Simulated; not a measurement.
# One crystal, many levels of theory: Ge4H (hydrogen-terminated (111) film, 8 layers), part 2 of 2

Aim: the gap of Ge4H (hydrogen-terminated (111) film, 8 layers) at several levels of theory on one structure, with the time that each takes.

Density functionals, hybrids and G0W0, plane waves, PAW. Known limits of the many-body steps: finite bands, screening cutoff and k mesh; no spin-orbit coupling in G0W0.

So far. Step 4 (HSE06 on the 6×6×1 mesh): Over mesh and listed points the gap is 1.243 eV, direct, at k = Γ. HSE06 against PBEsol: 1.243 − 0.518 = +0.725 eV, with the same mesh, files and cutoff, and both edges at the same k points. Step 5 (G0W0@PBEsol, 6×6×1 mesh, 1013 empty bands, screening to …): Over 5 of 7 irreducible mesh points the G0W0 gap is 1.181 eV, direct, at k = Γ. The PBEsol gap of this run on the mesh is 0.518 eV.

In doubt: masses and optical values from hybrid runs of this build are listed as unsure, which bears on the screening that GW takes from such a start.

**6. G0W0@HSE06, 6×6×1 mesh, 471 empty bands, screening to 45 eV, PAW set soft_1 files**

This step: G0W0 on HSE06, plane waves, PAW; PAW set soft_1.

input.yaml

```yaml
crystal:
  lattice:
    - [3.9608020663, 0.0, 0.0]
    - [-1.9804010331, 3.4301552088, 0.0]
    - [0.0, 0.0, 50.6]
  atoms:
    - { symbol: Ge, position: [0.3333333333, 0.6666666667, 0.3953385974] }
    - { symbol: Ge, position: [0.0, 0.0, 0.4111032679] }
    - { symbol: Ge, position: [0.0, 0.0, 0.4593520457] }
    - { symbol: Ge, position: [0.6666666667, 0.3333333333, 0.4758093168] }
    - { symbol: Ge, position: [0.6666666667, 0.3333333333, 0.5241906832] }
    - { symbol: Ge, position: [0.3333333333, 0.6666666667, 0.5406479543] }
    - { symbol: Ge, position: [0.3333333333, 0.6666666667, 0.5888967321] }
    - { symbol: Ge, position: [0.0, 0.0, 0.6046614026] }
    - { symbol: H, position: [0.3333333333, 0.6666666667, 0.3646678914] }
    - { symbol: H, position: [0.0, 0.0, 0.6353321086] }
  periodic: [true, true, false]
kpoints:
  mp_grid: { grid: [6, 6, 1] }
hamiltonian:
  xc: hse06
  pseudopotentials: { kind: paw, paw: { folder: soft_1 } }
scf:
  occupations: { method: fixed }
gw:
  n_empty_bands: 471
  ecut_chi: 45
  qp_bands: [v3, c3]
  qp_kpoints: band_edges
  screening: { model: contour_deformation }
```

On the command line:

```console
$ dft run input.yaml --threads 3 --pin off --max-ram 92160MiB --backend cuda --events-out ev --progress --plain --runs-dir out --devices 1 --max-vram 13GiB
```

Numbers of over 12 decimals in the logs are rounded to 6 here.

Log:

```text
GPUs: using 1 of 1 available (devices: 1).
[...]
GPU FFT provider: cuFFT
GPU libraries: cuBLAS 13.8.2, cuFFT 12.4.0, cuSOLVER 12.3.4
Crystal: 10 atoms, lattice volume = 687.460 Å³
Basis set: ecut = 420 eV, 13597 PW (Γ)
Bands: 69, of which v1, the nominal top of the filled ones, is band 57 counted from 1 (56 counted from 0)
Symmetry: 12 space group operations
[...]
k-points: 7 of 36
[...]
1    55     -5.7587   -14.9909     1.2597   -13.8503  0.7757    -5.6398    -5.6395  root
     1    56     -5.5796   -15.2644     1.2728   -14.0869  0.7735    -5.4845    -5.4843  root
[...]
6    57     -7.3048   -14.8568     1.7294   -13.2334  0.7603    -7.1990    -7.1987  root
     6    58     -1.9180    -7.3134    -3.4449   -10.9821  0.7823    -1.6932    -1.6942  root
     6    59     -1.7984    -7.2625    -3.4528   -10.9427  0.7818    -1.5700    -1.5710  root
     6    60     -1.7984    -7.2625    -3.4528   -10.9427  0.7818    -1.5700    -1.5710  root
[key lines of the parts left out:]
Free energy (F): -34398.195477 eV
Fermi energy:    -4.578355 eV
```

Wall time 5.2 min (1 × NVIDIA H100 80GB HBM3 (shared by 6 runs) with 3 threads of AMD EPYC 7R13 (Zen 3), shared host); peak memory 3.8 GiB.

Numbers from this step:

| Property | Result |
| --- | --- |
| bands summed | 528 |
| plane waves in the screening matrix | 463 |
| G0W0 gap over the corrected points | 1.592 eV |
| k of the valence top | 0, 0, 0 |
| k of the conduction bottom | 0, 0, 0 |
| starting gap on the mesh | 1.243 eV |
| Z at the valence top | 0.7825 |
| Z at the conduction bottom | 0.7853 |
| least direct G0W0 gap over the corrected points | 1.592 eV |

Over 5 of 7 irreducible mesh points the G0W0 gap is 1.592 eV, direct, at k = Γ. The HSE06 gap of this run on the mesh is 1.243 eV. The two states that bound the G0W0 gap lie that far apart at the start, so the correction of the gap is 1.592 − 1.243 = +0.349 eV. G0W0@HSE06 against G0W0@PBEsol with 1070 bands: 1.592 − 1.181 = +0.411 eV. The runs also differ in empty bands (1013 and 471) and screening cutoff (eV) (75.0 and 45), so how much of this comes from the start alone is not known.

**7. The ladder**

Each gap is the least one over the points named; times are wall times on shared hosts, not benchmarks. A G0W0 time includes the run's own self-consistent start. Runs with listed points see these and the mesh alone, so an edge that moves elsewhere is missed. Rows marked * are further runs, not shown as steps, whose inputs differ from the G0W0 step on the same start in the columns given; solver thresholds can differ too.

```csv
level,mesh,"files, cutoff","bands summed, screening",points,gap (eV),valence top,conduction bottom,least direct gap (eV),time
PBEsol,6×6×1,"soft_1 PAW, 420 eV",-,mesh and path,0.518,Γ,Γ,0.518,14 s
PBEsol+SOC,6×6×1,"soft_1 PAW, 420 eV",-,mesh and listed points,0.420,Γ,Γ,0.420,12 s
HSE06,6×6×1,"soft_1 PAW, 420 eV",-,mesh and listed points,1.243,Γ,Γ,1.243,79 s
G0W0@PBEsol*,6×6×1,"soft_1 PAW, 420 eV","466, 41 eV",5 of 7 irreducible mesh points,1.093,Γ,Γ,1.093,73 s
G0W0@PBEsol,6×6×1,"soft_1 PAW, 420 eV","1070, 75 eV",5 of 7 irreducible mesh points,1.181,Γ,Γ,1.181,2.5 min
G0W0@HSE06,6×6×1,"soft_1 PAW, 420 eV","528, 45 eV",5 of 7 irreducible mesh points,1.592,Γ,Γ,1.592,5.2 min
```

**8. Outcome**

```yaml
pbesol_over_mesh_and_path: 0.518 eV
pbesol_soc_over_mesh_and_listed_points: 0.420 eV
hse06_over_mesh_and_listed_points: 1.243 eV
g0w0_pbesol_1070_bands_6x6x1_over_5_of_7_irreducible_mesh_points: 1.181 eV
g0w0_hse06_over_5_of_7_irreducible_mesh_points: 1.592 eV
known_limits: finite bands, screening cutoff and k mesh; no spin-orbit coupling in G0W0
```

**Reading.** The rows run from 0.420 eV (PBEsol+SOC) to 1.592 eV (G0W0@HSE06). They differ in bands and screening cutoff of G0W0 and the points over which the gap was sought as well as in level, so only pairs that share these are like for like. PBEsol+SOC against PBEsol: 0.420 − 0.518 = −0.098 eV, with the same mesh, set of files (read in its fully relativistic form for the spin-orbit run) and cutoff, and both edges at the same k points. The spin-orbit run sees mesh and listed points alone, so its gap is an upper bound: the coupling can move an edge off these points, and the change over the zone, its sign included where it is small, is not known. HSE06 against PBEsol: 1.243 − 0.518 = +0.725 eV, with the same mesh, files and cutoff, and both edges at the same k points. G0W0@PBEsol (1070 bands, 6×6×1) moves the gap of its own start on the mesh by 1.181 − 0.518 = +0.663 eV, between the same two levels. Both edges that PBEsol shows over mesh and path lie at k points where levels were corrected. Levels at other points were not corrected, so a lower G0W0 gap elsewhere in the zone is not ruled out. G0W0@HSE06 moves the gap of its own start on the mesh by 1.592 − 1.243 = +0.349 eV, between the same two levels. Both edges that HSE06 shows over mesh and listed points lie at k points where levels were corrected. Levels at other points were not corrected, so a lower G0W0 gap elsewhere in the zone is not ruled out. What spin-orbit coupling does to the G0W0 levels was not computed, so no sum with the G0W0 gap is formed. For G0W0@PBEsol: from 466 bands and 41 eV to 1070 bands and 75 eV the gap moves by 1.181 − 1.093 = +0.088 eV; bands and screening cutoff rise together, so their parts are not told apart. Two runs can't test a law of convergence, so the limit is not known. The other G0W0 rows are shown at one basis each (528 bands), so their distance from the limit is not known here. The G0W0 runs are scalar-relativistic. No pair of G0W0 runs that differ in the mesh alone is shown (6×6×1 is a supercell whose nearest images lie 24 Å apart), so the error from the mesh is not known here. G0W0 is shown with one set of atomic data (soft_1 PAW), so the error from the files is not known here.

[Paths, hosts, dates, memory and timing lines, banners, echoed tables and standing remarks are left out of the program output.]

[Logs are printed without paths, hosts, clocks, repeated set-up lines and the standing remarks that a program may print on its own settings, such as how far it seeks lower states.]

[Runs of the session that timed out or met a known fault of the program may be left out.]

[Cells called generated may have been cut or substituted from an entry of the Crystallography Open Database or the Materials Project.]

[Hosts, paths, dates, database ids (printed as entryN), source tags and the programs' standing remarks are cut or masked in the printed files.]
